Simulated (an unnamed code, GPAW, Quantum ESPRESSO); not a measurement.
# Simulated XPS, UPS and emission spectra of ZnCu2SnS4, part 2 of 9

Wanted: projected DOS of ZnCu2SnS4, weighted into photoemission and X-ray emission spectra, at several levels of theory. Spin–orbit coupling is left out of the bands throughout.

unnamed code, Quantum ESPRESSO 7.5 and GPAW 26.7.0; DFT, LDA, plane-wave PAW, default files, scalar-relativistic (the session's first sound run).

So far: Starting point; Self-consistent run, DOS and bands.

## 2. Self-consistent run, DOS and bands (continued)

Electrostatic potential energy in the ac plane of the conventional cell at fractional y = 0.000, with atoms of Sn and Zn and Cu within 0.2 Å of it. With pseudopotentials it is smooth inside the atoms' cores, unlike the true potential.

Ten even steps from '0' (-40 eV) to '9' (12 eV), each cell a mean:
```
016999999999830
468999999999975
999999999999999
999999888999999
999998422699999
999995000289999
999996100389999
999998645799999
999999999999999
678999999999886
766899999999757
995799999998679
985899999998669
657899999999866
789999999999988
999999888999999
999997433689999
999985100379999
999996201489999
999998655799999
999999999999999
889999999999998
248999999999962
006999999999820
```
Columns run along a (5.4 Å; values clipped at the 3rd and 97th percentile), rows up along c (10.8 Å), edges of the conventional cell, whose origin can differ from the input's. Atoms in or near the plane, at fractional coordinates: Sn at (0.00, 0.50), Zn at (0.50, 0.25), Cu at (0.50, 0.75), Cu at (0.00, 0.00).

Valence density in the ac plane of the conventional cell at fractional y = 0.000, with atoms of Sn and Zn and Cu within 0.2 Å of it. It is the smooth field of the valence electrons, not physical close to the nuclei.

Values in e/Å³, 24 rows by 15 columns, each cell a mean:
```
26  7  1  0  0  0  0  0  0  0  0  0  0  2 17
 2  1  0  0  0  0  0  0  0  0  0  0  0  0  1
 0  0  0  0  0  0  0  0  0  0  0  0  0  0  0
 0  0  0  0  0  0  0  0  0  0  0  0  0  0  0
 0  0  0  0  0  0  2  6  4  1  0  0  0  0  0
 0  0  0  0  0  1 11 45 26  3  0  0  0  0  0
 0  0  0  0  0  1  7 27 16  2  0  0  0  0  0
 0  0  0  0  0  0  1  2  1  0  0  0  0  0  0
 0  0  0  0  0  0  0  0  0  0  0  0  0  0  0
 0  0  0  0  0  0  0  0  0  0  0  0  0  0  0
 4  2  1  0  0  0  0  0  0  0  0  0  0  1  3
13  6  1  0  0  0  0  0  0  0  0  0  1  3 10
 9  4  1  0  0  0  0  0  0  0  0  0  0  2  7
 2  1  0  0  0  0  0  0  0  0  0  0  0  1  1
 0  0  0  0  0  0  0  0  0  0  0  0  0  0  0
 0  0  0  0  0  0  0  0  0  0  0  0  0  0  0
 0  0  0  0  0  0  1  3  2  1  0  0  0  0  0
 0  0  0  0  0  1  6 28 16  2  0  0  0  0  0
 0  0  0  0  0  1  4 16  9  1  0  0  0  0  0
 0  0  0  0  0  0  1  1  1  0  0  0  0  0  0
 0  0  0  0  0  0  0  0  0  0  0  0  0  0  0
 0  0  0  0  0  0  0  0  0  0  0  0  0  0  0
 6  2  0  0  0  0  0  0  0  0  0  0  0  1  4
44 11  1  0  0  0  0  0  0  0  0  0  0  4 28
```
Columns run along a (5.4 Å), rows up along c (10.8 Å), edges of the conventional cell, whose origin can differ from the input's. Atoms in or near the plane, at fractional coordinates: Sn at (0.00, 0.50), Zn at (0.50, 0.25), Cu at (0.50, 0.75), Cu at (0.00, 0.00).

ELF in the ac plane of the conventional cell at fractional y = 0.000, with atoms of Sn and Zn and Cu within 0.2 Å of it. It is the smooth field of the valence electrons, not physical close to the nuclei.

Values, 24 rows by 15 columns, each cell a mean:
```
0.60 0.32 0.17 0.16 0.15 0.09 0.04 0.02 0.02 0.06 0.12 0.16 0.16 0.22 0.48
0.21 0.18 0.20 0.28 0.30 0.21 0.10 0.05 0.07 0.15 0.26 0.30 0.22 0.17 0.20
0.15 0.19 0.31 0.44 0.45 0.32 0.18 0.12 0.14 0.24 0.40 0.46 0.38 0.23 0.16
0.10 0.16 0.30 0.41 0.39 0.25 0.17 0.15 0.16 0.20 0.34 0.43 0.37 0.22 0.11
0.03 0.07 0.15 0.24 0.23 0.17 0.22 0.31 0.26 0.18 0.20 0.25 0.21 0.11 0.04
0.01 0.03 0.07 0.13 0.16 0.18 0.40 0.77 0.60 0.24 0.16 0.15 0.10 0.04 0.02
0.02 0.04 0.09 0.16 0.16 0.17 0.33 0.61 0.48 0.22 0.16 0.18 0.13 0.07 0.03
0.06 0.11 0.22 0.31 0.28 0.18 0.18 0.21 0.20 0.17 0.24 0.32 0.27 0.16 0.08
0.17 0.22 0.33 0.43 0.42 0.29 0.18 0.14 0.16 0.23 0.37 0.44 0.38 0.27 0.19
0.27 0.28 0.34 0.40 0.38 0.28 0.15 0.09 0.11 0.21 0.34 0.40 0.37 0.30 0.27
0.15 0.22 0.29 0.30 0.24 0.14 0.07 0.03 0.04 0.09 0.18 0.28 0.29 0.26 0.17
0.01 0.09 0.26 0.25 0.16 0.07 0.02 0.01 0.02 0.04 0.10 0.21 0.27 0.18 0.02
0.03 0.13 0.27 0.27 0.20 0.10 0.04 0.02 0.02 0.06 0.14 0.24 0.28 0.21 0.06
0.22 0.27 0.32 0.36 0.32 0.22 0.11 0.05 0.07 0.16 0.27 0.35 0.33 0.29 0.24
0.25 0.28 0.37 0.44 0.44 0.34 0.20 0.12 0.15 0.27 0.40 0.45 0.41 0.31 0.25
0.12 0.18 0.30 0.41 0.42 0.31 0.20 0.17 0.18 0.25 0.38 0.43 0.36 0.23 0.14
0.04 0.07 0.16 0.26 0.26 0.20 0.14 0.08 0.11 0.18 0.24 0.28 0.22 0.11 0.05
0.01 0.03 0.06 0.13 0.17 0.16 0.05 0.00 0.01 0.11 0.18 0.16 0.10 0.04 0.02
0.02 0.03 0.08 0.15 0.18 0.17 0.07 0.02 0.03 0.13 0.19 0.18 0.12 0.05 0.02
0.05 0.11 0.22 0.32 0.32 0.23 0.17 0.14 0.15 0.20 0.29 0.35 0.28 0.15 0.07
0.13 0.20 0.35 0.48 0.48 0.35 0.21 0.16 0.18 0.28 0.44 0.50 0.42 0.26 0.15
0.16 0.18 0.28 0.42 0.45 0.33 0.17 0.09 0.12 0.25 0.41 0.45 0.35 0.21 0.16
0.31 0.21 0.17 0.23 0.26 0.18 0.08 0.03 0.05 0.12 0.22 0.25 0.19 0.18 0.27
0.76 0.39 0.18 0.15 0.13 0.07 0.03 0.01 0.02 0.04 0.10 0.15 0.16 0.25 0.62
```
Columns run along a (5.4 Å), rows up along c (10.8 Å), edges of the conventional cell, whose origin can differ from the input's. Atoms in or near the plane, at fractional coordinates: Sn at (0.00, 0.50), Zn at (0.50, 0.25), Cu at (0.50, 0.75), Cu at (0.00, 0.00).

The spectra weight each projected shell by its atomic cross section (Dirac–Hartree–Slater) and angular factor, for unpolarised light with the analyser at 45° from the beam. Broadening, on top of any smearing of the DOS itself: a Gaussian of 0.2 eV and a Lorentzian of 0.05 eV plus 0.05 times the binding energy (full widths), Fermi edge at 300 K. Curves are cut 10 eV under the photon energy, above any shell that the free atom's threshold puts out of reach, or at the lower edge of the window: 11.2 eV at 21.2 eV, 23.6 eV at 100 eV, 23.6 eV at 150 eV, 23.6 eV at 1486.7 eV and 23.6 eV at 5950 eV. A star in tables and legends marks shells that hold the states left over by the projection (0.9 % of the filled ones), a stand-in for orbitals that the files don't project on. Dipole terms alone, which is rough above 3 keV; no background, satellites or final-state effects.

Share of each shell in the spectrum's area (%), by photon energy:

| shell | 21.2 eV | 100 eV | 150 eV | 1486.7 eV | 5950 eV |
| --- | --- | --- | --- | --- | --- |
| Sn 5s | 0.0 | 0.1 | 0.1 | 0.9 | 4.9 |
| Sn 5p | 1.9 | 0.1 | 0.1 | 0.9 | 3.2 |
| Sn 4d | 0.0 | 6.1 | 2.7 | 46.4 | 49.5 |
| Zn 3d | 10.6 | 29.5 | 32.2 | 14.9 | 5.8 |
| Cu 4s | 0.0 | 0.1 | 0.1 | 0.4 | 1.6 |
| Cu 3d | 43.6 | 53.3 | 54.4 | 21.4 | 7.9 |
| S 3s | 0.0 | 2.5 | 2.5 | 8.1 | 20.4 |
| S 3p | 43.6 | 8.2 | 7.8 | 6.6 | 5.2 |

Cross sections used, in Mb an electron:

| shell | 21.2 eV | 100 eV | 150 eV | 1486.7 eV | 5950 eV |
| --- | --- | --- | --- | --- | --- |
| Sn 5s | 0.0091 | 0.032 | 0.020 | 6.1e-4 | 4.4e-5 |
| Sn 5p | 0.64 | 0.012 | 0.0077 | 3.7e-4 | 1.7e-5 |
| Sn 4d | - | 0.20 | 0.036 | 0.0037 | 5.0e-5 |
| Zn 3d | 0.39 | 0.78 | 0.51 | 0.0011 | 5.4e-6 |
| Cu 4s | 0.027 | 0.018 | 0.011 | 2.8e-4 | 1.5e-5 |
| Cu 3d | 0.80 | 0.72 | 0.44 | 8.0e-4 | 3.7e-6 |
| S 3s | - | 0.12 | 0.067 | 9.8e-4 | 3.4e-5 |
| S 3p | 1.1 | 0.13 | 0.071 | 2.5e-4 | 2.5e-6 |

## 3. With a Hubbard U

This step: DFT, LDA+U, plane-wave PAW, default files, scalar-relativistic (unnamed code).

Semilocal functionals spread d and f electrons too much; a Hubbard U localises them.

The input, input.yaml:

```yaml
crystal:
  lattice:
    - [-2.7171, 2.7171, 5.4248]
    - [2.7171, -2.7171, 5.4248]
    - [2.7171, 2.7171, -5.4248]
  atoms:
    - { symbol: Sn, position: [0.5, 0.5, 0.0] }
    - { symbol: Zn, position: [0.25, 0.75, 0.5] }
    - { symbol: Cu, position: [0.75, 0.25, 0.5] }
    - { symbol: Cu, position: [0.0, 0.0, 0.0] }
    - { symbol: S, position: [0.62799, 0.62839, 0.5128] }
    - { symbol: S, position: [0.88481, 0.37201, 0.0004] }
    - { symbol: S, position: [0.11559, 0.11519, 0.4872] }
    - { symbol: S, position: [0.37161, 0.88441, 0.9996] }
kpoints:
  mp_grid: { grid: [6, 6, 6] }
  band_path:
    path:
      - [[0.0, 0.0, 0.0], [0.0, 0.0, 0.5], [0.25, 0.25, 0.25], [0.0, 0.5, 0.0], [0.0, 0.0, 0.0], [0.5, 0.5, -0.5], [0.312717, 0.687283, -0.312717]]
      - [[-0.312717, 0.312717, 0.312717], [0.0, 0.0, 0.0]]
      - [[0.0, 0.0, 0.5], [-0.125434, 0.125434, 0.5]]
      - [[0.5, 0.5, -0.125434], [0.5, 0.5, -0.5]]
    npoints: 10
scf:
  occupations: { method: fermi_dirac, width: 0.02 }
  n_extra_bands: 20
hamiltonian:
  xc: lda
  pseudopotentials: { kind: paw }
  hubbard: [{ species: Cu, l: d, u_eff: 6 }]
output:
  forces: true
  stress: true
  dos:
    projected: true
    de: 0.05
    e_range: [-30, 12]
    nscf_kmesh: { grid: [12, 12, 12] }
  fatbands: true
```

Launch:

```sh
> dft run input.yaml --threads 4 --pin off --max-ram 8192MiB --backend cpu --events-out ev --progress --plain --runs-dir out
```

Numbers of over 12 decimals in the logs are rounded to 6 here.

Output:

```text
Sn: projections on atomic orbitals take those of the free atom [Kr] 4d10 5s2 5p2, of charge +0.00 (hamiltonian.pseudopotentials.projection_atoms); the dataset's partial waves leave at most 5.0e-6 of an orbital's norm unspanned inside its sphere
Zn: projections on atomic orbitals take those of the free atom [Ar] 3d10 4s2, of charge +0.00 (hamiltonian.pseudopotentials.projection_atoms); the dataset's partial waves leave at most 6.8e-7 of an orbital's norm unspanned inside its sphere
Cu: projections on atomic orbitals take those of the free atom [Ne] 3s2 3p6 3d10 4s1, of charge +0.00 (hamiltonian.pseudopotentials.projection_atoms); the dataset's partial waves leave at most 2.0e-6 of an orbital's norm unspanned inside its sphere
S: projections on atomic orbitals take those of the free atom [Ne] 3s2 3p4, of charge +0.00 (hamiltonian.pseudopotentials.projection_atoms); the dataset's partial waves leave at most 1.6e-7 of an orbital's norm unspanned inside its sphere
[...]
Crystal: 8 atoms, lattice volume = 160.197 Å³
Basis set: ecut = 420 eV, 3083 PW (Γ)
Bands: 64, of which v1, the nominal top of the filled ones, is band 44 counted from 1 (43 counted from 0)
Symmetry: 4 space group operations
[...]
k-points: 36 of 216 (time reversal used)
[...]
iter 1 solved again at ethr=2.06e-3 eV; its pass at ethr=3.10e-3 eV (dr2=1.82e0 eV) is discarded
[...]
SCF iter  12: F=-25718.131070 eV  HF=-25718.131070 eV  |F-HF|=1.06e-8  |Δ(HF+E_count)|=   1.67e-8  Δρ=2.68e-6  dr2=7.24e-9  ethr=1.14e-10  ⟨swp⟩=11.2  Hψ=12090  notcnv=0
SCF 1 converged in 12 iterations: F = -25718.131070 eV  dr2 = 7.24e-9
[...]
NSCF: frozen V_eff on 94 k-points
[...]
SCF converged after 12 iterations
Free energy (F): -25718.131070 eV
[...]
Internal energy: -25718.131070 eV  (E = F + TS)
E sigma→0 (E₀):  -25718.131070 eV
Fermi energy:    7.446273 eV
[...]
--- Forces (eV/Å), atoms counted from 1 ---
  atom   1  Sn    -0.00000000     0.00000000     0.00000000
  atom   2  Zn    -0.00000000    -0.00000000     0.00000000
  atom   3  Cu    -0.00000000    -0.00000000     0.00000000
  atom   4  Cu    -0.00000000    -0.00000000     0.00000000
  atom   5  S      0.10626110     0.24703334    -0.16578354
  atom   6  S     -0.24703334     0.10626110     0.16578354
  atom   7  S     -0.10626110    -0.24703334    -0.16578354
  atom   8  S      0.24703334    -0.10626110     0.16578354
  max |Σ_I F_I| component: 2.78e-17 eV/Å
--- Stress (GPa, compression-positive) ---
       -3.318771      -0.000000      -0.000000
        0.000000      -3.318771      -0.000000
       -0.000000      -0.000000      -3.400647
  P = ⅓ Tr σ = -3.3461 GPa (-33.461 kbar)
--- Band table (eV; the first three rows and the last of 36) ---
  k-point 0: bands = [... 40 lower, 4.8267, 6.9938, 6.9938, 7.0495, 7.8404, 9.6026, 10.4828, 11.3894, ... 16 higher]
  k-point 1: bands = [... 40 lower, 5.3759, 5.8671, 6.6486, 6.9194, 8.6583, 10.1737, 10.8956, 11.2497, ... 16 higher]
  k-point 2: bands = [... 40 lower, 5.5264, 5.7445, 6.1865, 6.7069, 8.8592, 10.5349, 10.7505, 11.3277, ... 16 higher]
  k-point 35: bands = [... 40 lower, 5.7048, 5.7048, 5.9619, 5.9619, 9.0005, 9.6246, 9.6246, 10.0509, ... 16 higher]
Occupation matrices written to <dir>
```

Elapsed: 31 s, on 4 threads of AMD EPYC 9B45 (Zen 5), shared host; peak memory 2.2 GiB.

This step gave:

```yaml
free_energy: -25718.1311 eV
fermi_energy: 7.446 eV
pressure: -3.346 GPa
gap_on_the_k_mesh: 0.7909 eV
share_of_occupied_states_in_no_projected_shell: 0.0087 of the occupied states in the window
gap_on_the_path: 0.7909 eV
least_direct_gap_on_the_path: 0.7909 eV
```

The electronic bands at the labelled points (eV, zero at the valence-band maximum; v1 is the highest filled band, c1 the lowest empty one):

| point | v4 | v3 | v2 | v1 | c1 | c2 | c3 | c4 |
| --- | --- | --- | --- | --- | --- | --- | --- | --- |
| Γ | -2.22 | -0.06 | -0.06 | 0.00 | 0.79 | 2.55 | 3.43 | 4.34 |
| halfway | -1.67 | -1.38 | -0.78 | -0.22 | 1.85 | 3.49 | 3.83 | 4.12 |
| X | -1.03 | -0.82 | -0.63 | -0.51 | 1.32 | 2.83 | 3.73 | 4.72 |
| halfway | -1.00 | -0.85 | -0.66 | -0.64 | 1.45 | 3.05 | 3.67 | 4.44 |
| P | -0.94 | -0.88 | -0.80 | -0.68 | 1.57 | 3.37 | 3.61 | 4.05 |
| halfway | -1.32 | -1.21 | -0.88 | -0.85 | 1.89 | 3.47 | 3.90 | 4.35 |
| N | -1.60 | -1.41 | -1.31 | -0.66 | 2.29 | 3.71 | 3.83 | 4.80 |
| halfway | -1.77 | -1.25 | -0.58 | -0.26 | 1.83 | 3.44 | 3.56 | 3.97 |
| Γ | -2.22 | -0.06 | -0.06 | 0.00 | 0.79 | 2.55 | 3.43 | 4.34 |
| halfway | -1.87 | -1.00 | -0.48 | -0.48 | 1.73 | 2.75 | 3.35 | 3.35 |
| M | -1.34 | -1.34 | -1.09 | -1.09 | 1.95 | 2.58 | 2.58 | 3.00 |
| halfway | -1.59 | -1.33 | -1.06 | -0.91 | 2.04 | 2.69 | 3.00 | 3.51 |
| S | -1.83 | -1.53 | -0.84 | -0.69 | 2.20 | 3.03 | 3.68 | 4.45 |
| jump to S0 | -1.83 | -1.53 | -0.84 | -0.69 | 2.20 | 3.03 | 3.68 | 4.45 |
| halfway | -1.63 | -1.26 | -0.68 | -0.52 | 2.04 | 3.73 | 3.79 | 3.96 |
| Γ | -2.22 | -0.06 | -0.06 | 0.00 | 0.79 | 2.55 | 3.43 | 4.34 |
| jump to X | -1.03 | -0.82 | -0.63 | -0.51 | 1.32 | 2.83 | 3.73 | 4.72 |
| halfway | -1.04 | -0.85 | -0.70 | -0.57 | 1.38 | 2.89 | 3.85 | 4.68 |
| R | -1.06 | -0.94 | -0.81 | -0.72 | 1.55 | 3.04 | 4.14 | 4.45 |
| jump to G | -1.06 | -0.94 | -0.81 | -0.72 | 1.55 | 3.04 | 4.14 | 4.45 |
| halfway | -1.24 | -1.18 | -1.07 | -1.04 | 2.01 | 3.04 | 3.19 | 3.79 |
| M | -1.34 | -1.34 | -1.09 | -1.09 | 1.95 | 2.58 | 2.58 | 3.00 |

Of the projections kept (Sn s, Sn p, Zn s, Zn d, Cu s, Cu d, S s, S p, not projected), the largest for each band there; the rest of the weight can lie on other orbitals:

| point | v4 | v3 | v2 | v1 | c1 | c2 | c3 | c4 |
| --- | --- | --- | --- | --- | --- | --- | --- | --- |
| Γ | S p 0.68 | S p 0.77 | S p 0.77 | S p 0.77 | S s 0.27 | Sn p 0.50 | S p 0.29 | Sn p 0.53 |
| X | S p 0.69 | S p 0.74 | S p 0.73 | S p 0.74 | S p 0.46 | Zn s 0.29 | Sn p 0.48 | Sn p 0.39 |
| P | S p 0.71 | S p 0.76 | S p 0.67 | S p 0.73 | S p 0.54 | Zn s 0.38 | Sn p 0.47 | Sn p 0.35 |
| N | S p 0.60 | S p 0.65 | S p 0.74 | S p 0.69 | S p 0.56 | Sn p 0.50 | Sn p 0.43 | Sn p 0.43 |
| Γ | S p 0.68 | S p 0.77 | S p 0.77 | S p 0.77 | S s 0.27 | Sn p 0.50 | S p 0.29 | Sn p 0.53 |
| M | S p 0.69 | S p 0.69 | S p 0.71 | S p 0.71 | S p 0.56 | Sn p 0.48 | Sn p 0.48 | Sn p 0.59 |

Simulated valence spectra by photon energy, shown to 13 eV, since a deeper line would dwarf them at some energies; the 100 % can be that line's tail at the edge; this run's widths, added to any smearing of the DOS itself: Gaussian 0.35 eV, Lorentzian 0.2 eV plus 0.03 an eV of depth. Table of intensity by binding energy, zero at the valence-band maximum; values in % of the maximum within 13 eV:

| binding energy (eV) | 21.2 eV | 40.8 eV | 600 eV | 1486.7 eV | 5950 eV |
| --- | --- | --- | --- | --- | --- |
| -1 | 1.80 | 0.998 | 0.791 | 0.952 | 0.472 |
| 0 | 12.6 | 4.28 | 3.44 | 4.00 | 1.63 |
| 1 | 63.5 | 21.3 | 16.8 | 19.6 | 8.67 |
| 2 | 63.3 | 30.0 | 22.5 | 26.1 | 13.1 |
| 3 | 60.5 | 52.0 | 36.7 | 39.1 | 16.8 |
| 4 | 94.6 | 100.0 | 69.2 | 69.5 | 22.3 |
| 5 | 55.6 | 31.3 | 24.1 | 27.7 | 15.4 |
| 6 | 17.9 | 20.4 | 24.5 | 25.9 | 10.5 |
| 7 | 17.7 | 28.3 | 36.9 | 38.5 | 15.4 |
| 8 | 6.19 | 5.09 | 5.72 | 8.06 | 9.53 |
| 9 | 1.40 | 1.78 | 1.80 | 2.61 | 2.38 |
| 10 | 0.758 | 1.45 | 1.28 | 2.35 | 2.68 |
| 11 | 0.500 | 2.18 | 1.62 | 3.98 | 5.75 |
| 12 | - | 12.0 | 7.81 | 23.3 | 38.8 |

Maxima picked by a test of local sharpness, so broad peaks and shoulders can be missing; peaks within 0.45 eV of a curve's cut are left out. Valence peaks, by row:

| photon energy (eV) | binding energy (eV) | height (% of the maximum within 13 eV) | main shell | its share (%) |
| --- | --- | --- | --- | --- |
| 21.2 | 7.495 | 18.06 | S 3p | 83.06 |
| 21.2 | 6.545 | 39.19 | Zn 3d | 55.64 |
| 21.2 | 4.195 | 100 | S 3p | 67.51 |
| 21.2 | 2.695 | 63.79 | S 3p | 77.93 |
| 21.2 | 1.395 | 70.12 | S 3p | 89.48 |
| 40.8 | 21.6 | 91.65 | Sn 4d | 99.69 |
| 40.8 | 12.55 | 30.07 | S 3s | 87.34 |
| 40.8 | 6.595 | 74.87 | Zn 3d | 92.58 |
| 40.8 | 4.045 | 100 | Cu 3d | 90.53 |
| 40.8 | 3.795 | 99.91 | Cu 3d | 91.92 |
| 600 | 21.6 | 89.36 | Sn 4d | 99.76 |
| 600 | 12.55 | 19.21 | S 3s | 83.82 |
| 600 | 6.595 | 100 | Zn 3d | 95.58 |
| 600 | 4.045 | 69.32 | Cu 3d | 85.08 |
| 1487 | 21.6 | 240.8 | Sn 4d | 99.8 |
| 1487 | 12.55 | 58.85 | S 3s | 88.51 |
| 1487 | 6.595 | 100 | Zn 3d | 92.45 |
| 1487 | 4.095 | 69.77 | Cu 3d | 76.98 |
| 5950 | 21.6 | 136.3 | Sn 4d | 99.49 |
| 5950 | 12.55 | 100 | S 3s | 89.54 |
| 5950 | 7.495 | 29.53 | Sn 5s | 70.78 |
| 5950 | 6.545 | 27.54 | Zn 3d | 62.75 |
| 5950 | 5.395 | 15.22 | Zn 4s | 35.78 |
| 5950 | 4.145 | 22.63 | Cu 3d | 41.99 |

Spectra as before, but with a recipe of its own (widths, and in some runs the light), which changes peak heights and what is resolved: Gaussian 0.35 eV, Lorentzian 0.2 eV plus 0.03 times the binding energy, linear light, analyser at 10°, Fermi edge at 300 K; some photon energies differ too.

The two runs compared:

| quantity | this run | base run | difference |
| --- | --- | --- | --- |
| gap on the path (eV) | 0.7909 | 0.1823 | 0.609 |
| least direct gap on the path (eV) | 0.7909 | 0.1823 | 0.609 |
| gap on the k-mesh (eV) | 0.79088 | 0.18227 | 0.609 |

The two runs differ clearly in the gap on the k-mesh: 0.791 eV against 0.182 eV.

(Continued in part 3 of 9.)

[Logs are printed without paths, hosts, clocks, repeated set-up lines and the standing remarks that a program may print on its own settings, such as how far it seeks lower states.]

[Hosts, paths, dates, database ids (printed as entryN), source tags and the programs' standing remarks are cut or masked in the printed files.]

[Maps of the electrostatic potential energy from the unnamed code leave out the sawtooth potential of an applied field or a dipole correction, so their vacuum need not be flat; work functions include it.]

[Peak lists hold at most the 14 tallest peaks of each spectrum; further lines can be left out.]
